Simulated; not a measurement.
# Simulated STM of Pb(111)-(2x2)-P, fcc site, part 2 of 2

What would an STM show on Pb(111)-(2x2)-P, fcc site at several biases?

Plane-wave DFT, LDA, built-in PAW (the session's first sound run).

So far, work function, upper face (eV): step 2 (relaxation) 4.94.

**3. Images and spectra (continued)**

Band density in the ca plane at fractional y = 0.167, with atoms of Pb and P within 0.2 Å of it.

Values in units of 1e-2 Å⁻³, 10 rows by 16 columns, each cell a mean:
```
0.8 0.7 0.5 0.5 1.0 0.8 0.9 0.8 0.6 0.4 0.1 0.0 0.0 0.0 0.0 0.0
0.7 0.8 0.6 0.5 1.0 0.7 0.8 1.2 0.6 0.1 0.0 0.0 0.0 0.0 0.0 0.0
0.6 0.8 0.7 0.4 0.7 0.5 0.5 1.0 0.6 0.1 0.0 0.0 0.0 0.0 0.0 0.0
0.7 0.8 0.7 0.4 0.6 0.4 0.4 1.0 0.6 0.1 0.0 0.0 0.0 0.0 0.0 0.0
0.6 0.8 0.7 0.5 0.9 0.6 0.7 1.2 0.6 0.1 0.0 0.0 0.0 0.0 0.0 0.0
0.7 0.6 0.5 0.5 1.0 0.8 0.9 1.0 0.5 0.2 0.0 0.0 0.0 0.0 0.0 0.0
0.9 0.8 0.8 0.5 0.8 0.7 0.7 0.6 1.2 1.1 0.2 0.0 0.0 0.0 0.0 0.0
0.8 0.8 1.0 0.6 0.4 0.4 0.3 0.5 2.0 2.0 0.4 0.0 0.0 0.0 0.0 0.0
0.8 1.0 1.1 0.7 0.4 0.3 0.3 0.4 1.7 1.5 0.5 0.0 0.0 0.0 0.0 0.0
0.9 0.7 0.9 0.6 0.7 0.6 0.5 0.5 1.7 1.8 0.3 0.0 0.0 0.0 0.0 0.0
```
Columns run along c (16.0 Å, from fractional 0.36 to 0.95 of the cell), rows up along a (7.0 Å). Atoms in or near the plane, at fractional coordinates: Pb at (0.42, 0.17), Pb at (0.42, 0.67), P at (0.68, 0.17).

Band density in the ca plane at fractional y = 0.167, with atoms of Pb and P within 0.2 Å of it.

Values in Å⁻³, 10 rows by 16 columns, each cell a mean:
```
0.02 0.02 0.01 0.01 0.03 0.02 0.03 0.02 0.02 0.01 0.00 0.00 0.00 0.00 0.00 0.00
0.02 0.02 0.02 0.01 0.03 0.02 0.02 0.02 0.01 0.00 0.00 0.00 0.00 0.00 0.00 0.00
0.01 0.02 0.02 0.01 0.02 0.01 0.01 0.02 0.01 0.00 0.00 0.00 0.00 0.00 0.00 0.00
0.01 0.02 0.02 0.01 0.01 0.01 0.01 0.02 0.01 0.00 0.00 0.00 0.00 0.00 0.00 0.00
0.02 0.02 0.02 0.01 0.02 0.02 0.02 0.02 0.01 0.00 0.00 0.00 0.00 0.00 0.00 0.00
0.02 0.02 0.01 0.02 0.03 0.02 0.03 0.02 0.02 0.01 0.00 0.00 0.00 0.00 0.00 0.00
0.02 0.02 0.02 0.01 0.02 0.02 0.02 0.02 0.04 0.04 0.01 0.00 0.00 0.00 0.00 0.00
0.01 0.02 0.02 0.01 0.01 0.01 0.01 0.02 0.08 0.10 0.03 0.00 0.00 0.00 0.00 0.00
0.01 0.02 0.02 0.01 0.01 0.01 0.01 0.02 0.08 0.10 0.04 0.00 0.00 0.00 0.00 0.00
0.02 0.02 0.02 0.01 0.02 0.02 0.02 0.02 0.06 0.07 0.02 0.00 0.00 0.00 0.00 0.00
```
Columns run along c (16.0 Å, from fractional 0.36 to 0.95 of the cell), rows up along a (7.0 Å). Atoms in or near the plane, at fractional coordinates: Pb at (0.42, 0.17), Pb at (0.42, 0.67), P at (0.68, 0.17).

By hand: a state at energy E under a flat barrier decays with κ = 0.512 √(barrier in eV) Å⁻¹. For the window at +0.1 V the mean barrier is 4.91 − (+0.05) = 4.86 eV, so κ = 1.13 Å⁻¹ for states at the zone centre; the fit gives 1.25 Å⁻¹. It is larger, as for states with momentum along the surface, which decay faster.

Over the biases and setpoints the corrugation runs from 0.78 to 1.4 Å.

**4. A changed input**

A run with a changed input: it repeats the earlier run that gave the images with kpoints.mp_grid.grid from [12, 12, 1] to [3, 3, 1]; its output block differs too.

input.yaml reads:

```yaml
crystal:
  lattice:
    - [7.0003571337, 0.0, 0.0]
    - [3.5001785669, 6.0624871134, 0.0]
    - [0.0, 0.0, 27.17776683]
  atoms:
    - { symbol: Pb, position: [0.0, 0.0, 0.3127556452] }
    - { symbol: Pb, position: [0.0, 0.5, 0.3127556452] }
    - { symbol: Pb, position: [0.5, 0.0, 0.3127556452] }
    - { symbol: Pb, position: [0.5, 0.5, 0.3127556452] }
    - { symbol: Pb, position: [0.1666666667, 0.1666666667, 0.4179108572] }
    - { symbol: Pb, position: [0.1666666667, 0.6666666667, 0.4179108572] }
    - { symbol: Pb, position: [0.6666666667, 0.1666666667, 0.4179108572] }
    - { symbol: Pb, position: [0.6666666667, 0.6666666667, 0.4179108572] }
    - { symbol: Pb, position: [0.3341138418, 0.3341138418, 0.5221631008] }
    - { symbol: Pb, position: [0.3341138418, 0.8317723164, 0.5221631008] }
    - { symbol: Pb, position: [0.8317723164, 0.3341138418, 0.5221631008] }
    - { symbol: Pb, position: [0.8333333333, 0.8333333333, 0.5131434334] }
    - { symbol: Pb, position: [-0.0047646317, -0.0047646317, 0.6233809203] }
    - { symbol: Pb, position: [-0.0047646317, 0.5095292634, 0.6233809203] }
    - { symbol: Pb, position: [0.5095292634, -0.0047646317, 0.6233809203] }
    - { symbol: Pb, position: [0.5, 0.5, 0.6192452985] }
    - { symbol: P, position: [0.1666666667, 0.1666666667, 0.6831840984] }
kpoints:
  mp_grid: { grid: [3, 3, 1] }
hamiltonian:
  xc: lda
scf:
  occupations: { method: fermi_dirac, width: 0.05 }
  convergence: { dr2_threshold: 1.0e-09 }
  n_extra_bands: 33
efield:
  axis: 3
  dipole_correction: true
  ramp_position: 0.97
  ramp_width: 0.06
output:
  band_densities: [{ e_range: [-0.5, 0] }, { e_range: [0, 0.5] }]
  write_potential: true
  write_density: true
  volumetric_format: npy
```

On the command line:

```
> dft run input.yaml --threads 4 --pin off --max-ram 12288MiB --backend cpu --events-out ev --progress --plain --runs-dir out
```

Wall time 14 s (4 threads of Intel Xeon Platinum 8488C (Sapphire Rapids), shared host); peak memory 2.4 GiB; 54 s of CPU time.

```csv
quantity,this run,earlier run,difference
"work function, upper face (eV)",4.839,4.909,-0.069
"work function, lower face (eV)",4.068,4.106,-0.038
dipole along the normal (e·Å),-0.1810,-0.1884,0.0073
decay constant at -0.5 V (Å⁻¹),1.313,1.293,0.020
"corrugation at -0.5 V, setpoint from 3.5 Å (Å)",0.8721,1.036,-0.16
decay constant at +0.5 V (Å⁻¹),1.194,1.233,-0.038
"corrugation at +0.5 V, setpoint from 3.5 Å (Å)",1.621,1.141,0.48
```

What moves beyond 0.01 in its unit (for the dipole 0.5 % and 5e-5 e·Å, for corrugations under 0.1 Å a tenth of their size): corrugation at +0.5 V, setpoint from 3.5 Å (+0.48 Å), corrugation at -0.5 V, setpoint from 3.5 Å (-0.164 Å), dipole along the normal (+0.00734 e·Å), work function, upper face (-0.0695 eV) and work function, lower face (-0.0382 eV), among others.

The change shows in the results, which are not taken further.

**5. The same run with other settings**

This step: plane-wave DFT, LDA, built-in PAW; Tersoff-Hamann images, but for the change named below.

Another changed input: it repeats the earlier run that gave the images with hamiltonian.xc from lda to pbesol and hamiltonian.dispersion to d3bj; its output block differs too.

input.yaml: that of step 4 with these lines changed.

```diff
@@ -24,5 +24,6 @@
 kpoints:
-  mp_grid: { grid: [3, 3, 1] }
+  mp_grid: { grid: [12, 12, 1] }
 hamiltonian:
-  xc: lda
+  xc: pbesol
+  dispersion: d3bj
 scf:
```

Run time: 85 s. Hardware: 4 threads; peak memory 5.3 GiB; 5.6 min of CPU time.

Numbers from this step:

| Property | Result |
| --- | --- |
| energy at zero smearing | -188822.1370 eV |
| work function, upper face | 4.721 eV |
| work function, lower face | 3.891 eV |
| dipole along the normal | -0.1947 e·Å |
| decay constant at -0.5 V | 1.266 Å⁻¹ |
| decay constant at +0.5 V | 1.208 Å⁻¹ |
| step between the vacuum levels | 0.8300 eV |

Tip height over the top atom over a1 and a2. Constant current at the density 2.365e-06 e/Å^3, sample bias -0.5 V.

Values in Å, 12 rows by 16 columns, each cell a mean:
```
3.40 3.54 3.67 3.73 3.77 3.76 3.71 3.63 3.49 3.35 3.17 3.06 3.00 3.01 3.10 3.22
3.16 3.27 3.40 3.49 3.55 3.57 3.55 3.50 3.39 3.28 3.14 3.06 2.99 2.98 3.00 3.05
3.02 3.05 3.13 3.20 3.27 3.31 3.31 3.29 3.22 3.15 3.07 3.02 2.99 2.99 2.99 2.99
3.04 3.02 3.00 3.00 3.03 3.06 3.08 3.08 3.05 3.02 2.99 2.99 3.02 3.05 3.07 3.07
3.23 3.18 3.09 3.02 2.97 2.96 2.97 2.97 2.97 2.96 2.97 3.01 3.10 3.17 3.24 3.26
3.49 3.45 3.36 3.25 3.10 3.01 2.96 2.96 2.96 2.96 2.98 3.06 3.20 3.32 3.43 3.48
3.69 3.69 3.63 3.53 3.37 3.22 3.06 2.98 2.96 2.96 3.00 3.09 3.27 3.42 3.57 3.65
3.83 3.85 3.83 3.77 3.64 3.49 3.27 3.11 2.98 2.96 2.99 3.09 3.29 3.47 3.65 3.76
3.89 3.94 3.95 3.91 3.82 3.71 3.52 3.33 3.10 2.99 2.97 3.05 3.25 3.45 3.66 3.79
3.88 3.95 3.99 3.98 3.93 3.84 3.69 3.53 3.29 3.11 2.99 3.01 3.17 3.36 3.59 3.74
3.79 3.89 3.96 3.98 3.95 3.90 3.78 3.65 3.43 3.25 3.06 3.00 3.07 3.23 3.46 3.63
3.63 3.75 3.85 3.89 3.90 3.87 3.79 3.68 3.50 3.33 3.14 3.03 3.01 3.09 3.27 3.44
```
Columns: a1 from 0 to 0.958; rows upwards: a2 from 0 to 0.958.

Tip height over the top atom over a1 and a2. Constant current at the density 2.441e-06 e/Å^3, sample bias +0.5 V.

Ten even steps from '0' (2.78 Å) to '9' (3.94 Å):
```
667888888887665432222345
556777888777655432222234
455667777776655432222223
344556666666554432222222
233445555555544332222222
223333444444433332222222
222222333333332222222222
333222222222222222333333
443322111111111122334444
554432211000001122344555
655543321000000123345556
666655432100000123455666
777766543210000123456677
888877654321000123456778
888887765432100123456778
899988876543211123456788
999999887654321123456788
999999988765432123456788
999999998776532222356778
899999998876543222345678
899999999887654322345678
889999999887654332334567
788999999887655432234556
678889998887665432223456
```
Columns: a1 from 0 to 0.958; rows upwards: a2 from 0 to 0.958.

```csv
quantity,this run,earlier run,difference
"work function, upper face (eV)",4.721,4.909,-0.19
"work function, lower face (eV)",3.891,4.106,-0.21
dipole along the normal (e·Å),-0.1947,-0.1884,-0.0063
decay constant at -0.5 V (Å⁻¹),1.266,1.293,-0.027
"corrugation at -0.5 V, setpoint from 3.5 Å (Å)",1.045,1.036,0.0095
decay constant at +0.5 V (Å⁻¹),1.208,1.233,-0.025
"corrugation at +0.5 V, setpoint from 3.5 Å (Å)",1.155,1.141,0.014
```

What moves beyond 0.01 in its unit (for the dipole 0.5 % and 5e-5 e·Å, for corrugations under 0.1 Å a tenth of their size): work function, lower face (-0.215 eV), work function, upper face (-0.188 eV), dipole along the normal (-0.0063 e·Å), decay constant at -0.5 V (-0.0274 Å⁻¹) and decay constant at +0.5 V (-0.025 Å⁻¹), among others.

**6. Outcome**

```json
{"work function": "4.91 eV", "filled states, sample bias -0.1 V, setpoint the mean density at 3.5 Å": "corrugation 0.78 Å, highest over P", "filled states, sample bias -0.5 V, setpoint the mean density at 3.5 Å": "corrugation 1.0 Å, highest over P", "filled states, sample bias -1 V, setpoint the mean density at 3.5 Å": "corrugation 1.4 Å, highest over P", "empty states, sample bias +0.1 V, setpoint the mean density at 3.5 Å": "corrugation 1.3 Å, highest over P", "empty states, sample bias +0.5 V, setpoint the mean density at 3.5 Å": "corrugation 1.1 Å, highest over P", "empty states, sample bias +1 V, setpoint the mean density at 3.5 Å": "corrugation 1.00 Å, highest over P"}
```

What this shows: The bright spots lie over P in the filled states and over P in the empty states, with corrugations from 0.78 to 1.4 Å. Between 3 and 5 Å the density falls as exp(−2κz) with κ from 1.16 to 1.33 Å⁻¹, so the current drops by a factor of 10 to 14 per ångström. Windows of 0.1 eV or less hold few states of the mesh, so their images are sensitive to sampling. The Tersoff-Hamann model takes an s-wave tip and leaves out forces between tip and sample. The in-plane cell was held at the value typed in, not relaxed. Spin-orbit coupling is left out, which matters for the bands of elements this heavy.

[Logs are printed without paths, hosts, clocks, repeated set-up lines and the standing remarks that a program may print on its own settings, such as how far it seeks lower states.]

[Hosts, paths, dates, database ids (printed as entryN), source tags and the programs' standing remarks are cut or masked in the printed files.]
